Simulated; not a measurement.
# Ni(111) / 6.5 Å vacuum / Ni(111) under bias, part 2 of 3

Aim: the current through Ni(111) / 6.5 Å vacuum / Ni(111) against voltage, with the density solved under bias.

unnamed code; plane-wave DFT, PBE, PAW files, collinear spin; density and current solved under bias between two reservoirs (Landauer), atoms on ideal sites.

So far: The starting structure; Parallel moments.

## (2) Parallel moments (continued)

Table of open channels of the leads at 0 V, zone mean by energy, zero at the Fermi level:

```
energy (eV)  channels left up  channels_left down  channels right up  channels_right down
     -0.288             0.536                1.57              0.536                 1.57
     -0.252             0.557                1.58              0.557                 1.58
     -0.216             0.578                1.43              0.578                 1.43
     -0.180             0.578                1.49              0.578                 1.49
     -0.144             0.578                1.56              0.578                 1.56
     -0.108             0.599                1.70              0.599                 1.70
     -0.072             0.599                1.65              0.599                 1.65
     -0.036             0.620                1.71              0.620                 1.71
      0.000             0.630                1.78              0.630                 1.78
      0.036             0.651                1.71              0.651                 1.71
      0.072             0.651                1.80              0.651                 1.80
      0.108             0.651                1.96              0.651                 1.96
      0.144             0.651                1.93              0.651                 1.93
      0.180             0.641                1.58              0.641                 1.58
      0.216             0.661                1.30              0.661                 1.30
      0.252             0.661                1.09              0.661                 1.09
      0.288             0.661                1.09              0.661                 1.09
```

The Hartree potential energy less that at 0 V, planar mean by z:

```
z (Å)  0.2 V (eV)  0.5 V (eV)  1 V (eV)
    0           0     -4.0e-4   -8.0e-4
    2      0.0374      0.0932     0.186
    4      0.0743       0.186     0.372
    6       0.100       0.251     0.501
    8       0.100       0.250     0.500
   10      0.1000       0.250     0.500
   12      0.0999       0.250     0.499
   14      0.0999       0.250     0.499
   16      0.0998       0.250     0.499
   18      0.0997       0.249     0.498
   20      0.0996       0.249     0.498
   22      0.0997       0.250     0.499
   24      0.0995       0.250     0.499
   26      0.0994       0.250     0.500
   28      0.0994       0.251     0.502
   30       0.101       0.255     0.510
   32      0.0322      0.0896     0.189
   34     -0.0681      -0.182    -0.365
   36      -0.100      -0.251    -0.502
   38      -0.100      -0.251    -0.502
   40      -0.100      -0.250    -0.501
   42      -0.100      -0.250    -0.501
   44     -0.0999      -0.250    -0.500
   46     -0.1000      -0.250    -0.500
   48     -0.1000      -0.250    -0.500
   50      -0.100      -0.250    -0.500
   52      -0.100      -0.250    -0.501
   54      -0.100      -0.250    -0.500
   56      -0.100      -0.250    -0.500
   58      -0.100      -0.250    -0.499
   60     -0.0942      -0.237    -0.474
   62     -0.0605      -0.152    -0.305
   64     -0.0234     -0.0593    -0.119
```

The biased cycles converged, and the potential of a lead differs from one period to the next by at most 21 meV, within some hundredths of an eV as wanted.

By hand: at 1 V the transmission averages 0.00205 per spin between −V/2 and V/2, so I ≈ G0 T V = 7.748×10⁻⁵ S × 0.00205 × 1 V = 1.6e-7 A, against 1.6e-7 A from the program's sum.

## (3) Antiparallel moments

The upper electrode's moments are turned round and all else is kept, so that majority electrons of one side must enter minority states of the other.

Contents of input.yaml:

```yaml
crystal:
  lattice:
    - [2.4918442969, 0.0, 0.0]
    - [-1.2459221485, 2.1580004634, 0.0]
    - [0.0, 0.0, 65.2608116697]
  atoms:
    - { symbol: Ni, position: [0.0, 0.0, 0.1072619206], spin: 1.0 }
    - { symbol: Ni, position: [0.3333333333, 0.6666666667, 0.1384380935], spin: 1.0 }
    - { symbol: Ni, position: [0.6666666667, 0.3333333333, 0.1696142664], spin: 1.0 }
    - { symbol: Ni, position: [0.0, 0.0, 0.2007904393], spin: 1.0 }
    - { symbol: Ni, position: [0.3333333333, 0.6666666667, 0.2319666122], spin: 1.0 }
    - { symbol: Ni, position: [0.6666666667, 0.3333333333, 0.2631427851], spin: 1.0 }
    - { symbol: Ni, position: [0.0, 0.0, 0.294318958], spin: 1.0 }
    - { symbol: Ni, position: [0.3333333333, 0.6666666667, 0.325495131], spin: 1.0 }
    - { symbol: Ni, position: [0.6666666667, 0.3333333333, 0.3566713039], spin: 1.0 }
    - { symbol: Ni, position: [0.0, 0.0, 0.3878474768], spin: 1.0 }
    - { symbol: Ni, position: [0.3333333333, 0.6666666667, 0.4190236497], spin: 1.0 }
    - { symbol: Ni, position: [0.6666666667, 0.3333333333, 0.4501998226], spin: 1.0 }
    - { symbol: Ni, position: [0.3333333333, 0.6666666667, 0.5498001774], spin: -1.0 }
    - { symbol: Ni, position: [0.6666666667, 0.3333333333, 0.5809763503], spin: -1.0 }
    - { symbol: Ni, position: [0.0, 0.0, 0.6121525232], spin: -1.0 }
    - { symbol: Ni, position: [0.3333333333, 0.6666666667, 0.6433286961], spin: -1.0 }
    - { symbol: Ni, position: [0.6666666667, 0.3333333333, 0.674504869], spin: -1.0 }
    - { symbol: Ni, position: [0.0, 0.0, 0.705681042], spin: -1.0 }
    - { symbol: Ni, position: [0.3333333333, 0.6666666667, 0.7368572149], spin: -1.0 }
    - { symbol: Ni, position: [0.6666666667, 0.3333333333, 0.7680333878], spin: -1.0 }
    - { symbol: Ni, position: [0.0, 0.0, 0.7992095607], spin: -1.0 }
    - { symbol: Ni, position: [0.3333333333, 0.6666666667, 0.8303857336], spin: -1.0 }
    - { symbol: Ni, position: [0.6666666667, 0.3333333333, 0.8615619065], spin: -1.0 }
    - { symbol: Ni, position: [0.0, 0.0, 0.8927380794], spin: -1.0 }
magnetization:
  spin_polarized: true
kpoints:
  mp_grid: { grid: [9, 9, 1] }
hamiltonian:
  xc: pbe
scf:
  occupations: { method: fermi_dirac, width: 0.1 }
  max_iter: 80
output:
  current_voltage:
    leads: [[5, 6], [17, 18]]
    bias: [0.2, 0.5, 1.0]
    kmesh: [24, 24]
    de: 0.036
    electrode_ends: [11, 12]
  write_potential: true
  write_density: true
  volumetric_format: npy
```

The run is started by

```bash
> dft run input.yaml --threads 4 --pin off --max-ram 15360MiB --backend cpu --events-out ev --progress --plain --runs-dir out
```

Numbers of over 12 decimals in the logs are rounded to 6 here.

The log of the run:

```text
[...]
Crystal: 24 atoms, lattice volume = 350.934 Å³
Basis set: ecut = 420 eV, 6621 PW (Γ)
Bands: 274, of which v1, the nominal top of the filled ones, is band 216 counted from 1 (215 counted from 0)
Symmetry: 6 space group operations
[...]
k-points: 12 of 81 (time reversal used)
[...]
Starting moments: Σ|m| = 24 μB on 24 of 24 sites
Starting magnetic order: antiferromagnet; an inversion exchanges its spin sublattices: spin-degenerate at every k-point
[...]
SCF iter   1: F=—  HF=-140132.024155 eV  |F-HF|=—  |Δ(HF+E_count)|=         —  Δρ=3.45e-2 (↑3.45e-2 ↓3.45e-2)  dr2=2.07e1  dr2_m=4.01e-1  M=0.000 μB ∫|m|=22.473 μB  β_m=0.30  ethr=3.10e-3  ⟨swp⟩=5.9  Hψ=24615  notcnv=0  defer=619
[...]
SCF iter  19: F=-140151.356470 eV  HF=-140151.356470 eV  |F-HF|=4.43e-8  |Δ(HF+E_count)|=   6.84e-9  Δρ=1.79e-6 (↑1.79e-6 ↓1.71e-6)  dr2=4.81e-8  dr2_m=2.07e-9  M=0.000 μB ∫|m|=16.570 μB  ethr=1.09e-11  ⟨swp⟩=12.2  Hψ=35106  notcnv=0
SCF 1 converged in 19 iterations: F = -140151.356470 eV  dr2 = 4.81e-8
[...]
bias +0 V, iteration  1: dr2 1.10e-1 eV, mean Fermi level 12.2612 eV
bias +0 V, iteration  2: dr2 4.30e-2 eV, mean Fermi level 12.2618 eV
bias +0 V, iteration  3: dr2 5.10e-3 eV, mean Fermi level 12.2611 eV
bias +0 V, iteration  4: dr2 1.22e-2 eV, mean Fermi level 12.2624 eV
bias +0 V, iteration  5: dr2 2.64e-2 eV, mean Fermi level 12.2615 eV
bias +0 V, iteration  6: dr2 8.37e-4 eV, mean Fermi level 12.2638 eV
bias +0 V, iteration  7: dr2 3.54e-4 eV, mean Fermi level 12.2621 eV
bias +0 V, iteration  8: dr2 1.29e-3 eV, mean Fermi level 12.2630 eV
bias +0 V, iteration  9: dr2 1.80e-4 eV, mean Fermi level 12.2614 eV
bias +0 V, iteration 10: dr2 4.22e-4 eV, mean Fermi level 12.2623 eV
bias +0 V, iteration 11: dr2 4.39e-4 eV, mean Fermi level 12.2616 eV
bias +0 V, iteration 12: dr2 6.05e-5 eV, mean Fermi level 12.2622 eV
bias +0 V, iteration 13: dr2 1.61e-5 eV, mean Fermi level 12.2617 eV
bias +0 V, iteration 14: dr2 1.53e-5 eV, mean Fermi level 12.2617 eV
bias +0 V, iteration 15: dr2 1.35e-5 eV, mean Fermi level 12.2617 eV
bias +0 V, iteration 16: dr2 3.32e-6 eV, mean Fermi level 12.2616 eV
bias +0 V, iteration 17: dr2 1.12e-6 eV, mean Fermi level 12.2618 eV
bias +0 V, iteration 18: dr2 8.10e-7 eV, mean Fermi level 12.2617 eV
bias +0 V, iteration 19: dr2 6.52e-7 eV, mean Fermi level 12.2617 eV
bias +0 V, iteration 20: dr2 2.84e-7 eV, mean Fermi level 12.2617 eV
bias +0 V, iteration 21: dr2 4.90e-8 eV, mean Fermi level 12.2617 eV
bias +0.2 V, iteration  1: dr2 5.50e2 eV, mean Fermi level 12.2595 eV
bias +0.2 V, iteration  2: dr2 3.53e2 eV, mean Fermi level 12.2610 eV
bias +0.2 V, iteration  3: dr2 4.40e0 eV, mean Fermi level 12.2602 eV
bias +0.2 V, iteration  4: dr2 1.77e0 eV, mean Fermi level 12.2544 eV
bias +0.2 V, iteration  5: dr2 1.47e0 eV, mean Fermi level 12.2712 eV
bias +0.2 V, iteration  6: dr2 1.59e0 eV, mean Fermi level 12.2600 eV
bias +0.2 V, iteration  7: dr2 8.24e-2 eV, mean Fermi level 12.2653 eV
bias +0.2 V, iteration  8: dr2 1.61e-2 eV, mean Fermi level 12.2606 eV
bias +0.2 V, iteration  9: dr2 4.80e-2 eV, mean Fermi level 12.2661 eV
bias +0.2 V, iteration 10: dr2 4.89e-2 eV, mean Fermi level 12.2574 eV
bias +0.2 V, iteration 11: dr2 1.27e-2 eV, mean Fermi level 12.2602 eV
bias +0.2 V, iteration 12: dr2 1.97e-3 eV, mean Fermi level 12.2616 eV
bias +0.2 V, iteration 13: dr2 5.64e-4 eV, mean Fermi level 12.2623 eV
bias +0.2 V, iteration 14: dr2 1.01e-3 eV, mean Fermi level 12.2614 eV
bias +0.2 V, iteration 15: dr2 4.48e-4 eV, mean Fermi level 12.2613 eV
bias +0.2 V, iteration 16: dr2 5.76e-4 eV, mean Fermi level 12.2613 eV
bias +0.2 V, iteration 17: dr2 2.29e-4 eV, mean Fermi level 12.2618 eV
bias +0.2 V, iteration 18: dr2 6.40e-5 eV, mean Fermi level 12.2616 eV
bias +0.2 V, iteration 19: dr2 3.03e-5 eV, mean Fermi level 12.2616 eV
[...]
bias +1 V, iteration  5: dr2 1.53e-4 eV, mean Fermi level 12.2611 eV
bias +1 V, iteration  6: dr2 3.92e-5 eV, mean Fermi level 12.2611 eV
bias +1 V, iteration  7: dr2 2.53e-6 eV, mean Fermi level 12.2611 eV
bias +1 V, iteration  8: dr2 1.45e-5 eV, mean Fermi level 12.2610 eV
bias +1 V, iteration  9: dr2 3.02e-5 eV, mean Fermi level 12.2611 eV
bias +1 V, iteration 10: dr2 2.27e-5 eV, mean Fermi level 12.2611 eV
bias +1 V, iteration 11: dr2 4.64e-6 eV, mean Fermi level 12.2610 eV
bias +1 V, iteration 12: dr2 7.68e-7 eV, mean Fermi level 12.2610 eV
bias +1 V, iteration 13: dr2 5.89e-7 eV, mean Fermi level 12.2610 eV
bias +1 V, iteration 14: dr2 5.54e-7 eV, mean Fermi level 12.2610 eV
bias +1 V, iteration 15: dr2 2.34e-7 eV, mean Fermi level 12.2610 eV
bias +1 V, iteration 16: dr2 6.08e-8 eV, mean Fermi level 12.2610 eV
transmission: 422 of 4148 steps passed
transmission: 830 of 4148 steps passed
[...]
transmission: 4148 of 4148 steps passed
[...]
SCF converged after 19 iterations
Magnetization: 0.0000 μB (216.0000 up, 216.0000 down)
Absolute magnetization: 16.5883 μB (∫|ρ↑−ρ↓|, with the PAW one-centre terms)
[...]
Per-site moments (μB) at R_I (Å): [(0.675068, 1.027886), (0.668672, 1.027886), (0.626916, 1.027886), (0.612666, 1.027886), (0.615715, 1.027886), (0.618310, 1.027886), (0.618324, 1.027886), (0.615730, 1.027886), (0.612641, 1.027886), (0.626834, 1.027886), (0.668564, 1.027886), (0.674881, 1.027886), (-0.674881, 1.027886), (-0.668564, 1.027886), (-0.626834, 1.027886), (-0.612641, 1.027886), (-0.615730, 1.027886), (-0.618323, 1.027886), (-0.618309, 1.027886), (-0.615715, 1.027886), (-0.612666, 1.027886), (-0.626916, 1.027886), (-0.668672, 1.027886), (-0.675068, 1.027886)]
Free energy (F): -140151.356470 eV
[...]
Internal energy: -140150.016803 eV  (E = F + TS)
E sigma→0 (E₀):  -140150.686636 eV
Entropy (-TS):   -1.339668 eV (-55.819 meV/atom)
Fermi energy:    12.259433 eV
[...]
--- Band table (eV; the first three rows and the last of 24) ---
  k-point 0 ↑: bands = [... 212 lower, 11.5855, 11.5855, 11.5932, 11.5932, 11.6049, 11.6049, 11.6452, 11.6452, ... 54 higher]
  k-point 1 ↑: bands = [... 212 lower, 11.5036, 11.5606, 11.5657, 11.5936, 11.5936, 11.6470, 11.6560, 11.6659, ... 54 higher]
  k-point 2 ↑: bands = [... 212 lower, 11.6089, 11.6180, 11.6574, 11.6791, 11.7298, 11.7315, 11.7956, 11.8020, ... 54 higher]
  k-point 11 ↓: bands = [... 212 lower, 12.3417, 12.3804, 12.3804, 12.3855, 16.9559, 16.9593, 16.9593, 17.0164, ... 54 higher]
--- Current–voltage curve ---
[...]
electrodes : end at 29.38 and 35.88 Å
  density    : 291 bands, filled at a thermal energy of 1.000e-1 eV; current at 300 K
[...]
At 0 V the conductance is 1.1491e-7 S, 2.1369e12 S/m².
```

Run time: 34 min. Hardware: 4 threads of Arm Neoverse V2, shared host; peak memory 3.6 GiB.

This step gave:

```yaml
conductance_at_0_v: 2.14e12 S/m²
conductance_at_0_v_per_cell: 0.001483 G₀
current_at_0p2_v: 2.28e-8 A
current_at_0p5_v: 7.30e-8 A
current_at_1_v: 1.74e-7 A
voltage_drop_at_1_v: 0.9988 V
i_v_at_the_lowest_positive_bias_per_cell: 0.001472 G₀
```

Cell area 5.377 Å². Table of current through one cell by bias:

```
bias (V)  I (nA)  current ampere up (nA)  current_ampere down (nA)
   0.000       0                       0                         0
   0.200    22.8                    10.8                      12.0
   0.500    73.0                    27.9                      45.1
   1.000     174                    59.0                       115
```

Curves for up to five of the biases; the window between the two Fermi levels is ±V/2. The transmission per spin, zone mean, spin up by energy, zero at the mean Fermi level; read off at these points:

```
energy (eV)      0 V    0.2 V    0.5 V      1 V
     -0.792        -        -        -  0.00245
     -0.720        -        -        -  0.00195
     -0.648        -        -        -  0.00247
     -0.612        -        -        -  0.00226
     -0.540        -        -  0.00406  0.00142
     -0.468        -        -  0.00138   9.7e-4
     -0.396        -        -  0.00102  0.00121
     -0.360        -  0.00148   9.9e-4  0.00399
     -0.288  0.00195  0.00122   9.6e-4  0.00120
     -0.216  0.00147  0.00116  0.00101  0.00110
     -0.144  0.00132  0.00120  0.00112  0.00112
     -0.108  0.00138  0.00124  0.00113  0.00115
     -0.036  0.00142  0.00135  0.00121  0.00131
      0.000  0.00147  0.00142  0.00130  0.00140
      0.036  0.00153  0.00144  0.00140  0.00104
      0.108  0.00170  0.00157  0.00167  0.00118
      0.144  0.00166  0.00170  0.00183  0.00127
      0.216  0.00140  0.00197  0.00225  0.00147
      0.288  0.00161  0.00161  0.00162  0.00172
      0.360        -  0.00186  0.00188  0.00207
      0.396        -        -  0.00204  0.00230
      0.468        -        -  0.00243  0.00245
      0.540        -        -  0.00296  0.00230
      0.612        -        -        -  0.00296
      0.648        -        -        -  0.00193
      0.720        -        -        -  0.00223
      0.792        -        -        -  0.00262
```

(Part 2 of 3 ends here.)

[Logs are printed without paths, hosts, clocks, repeated set-up lines and the standing remarks that a program may print on its own settings, such as how far it seeks lower states.]

[Hosts, paths, dates, database ids (printed as entryN), source tags and the programs' standing remarks are cut or masked in the printed files.]
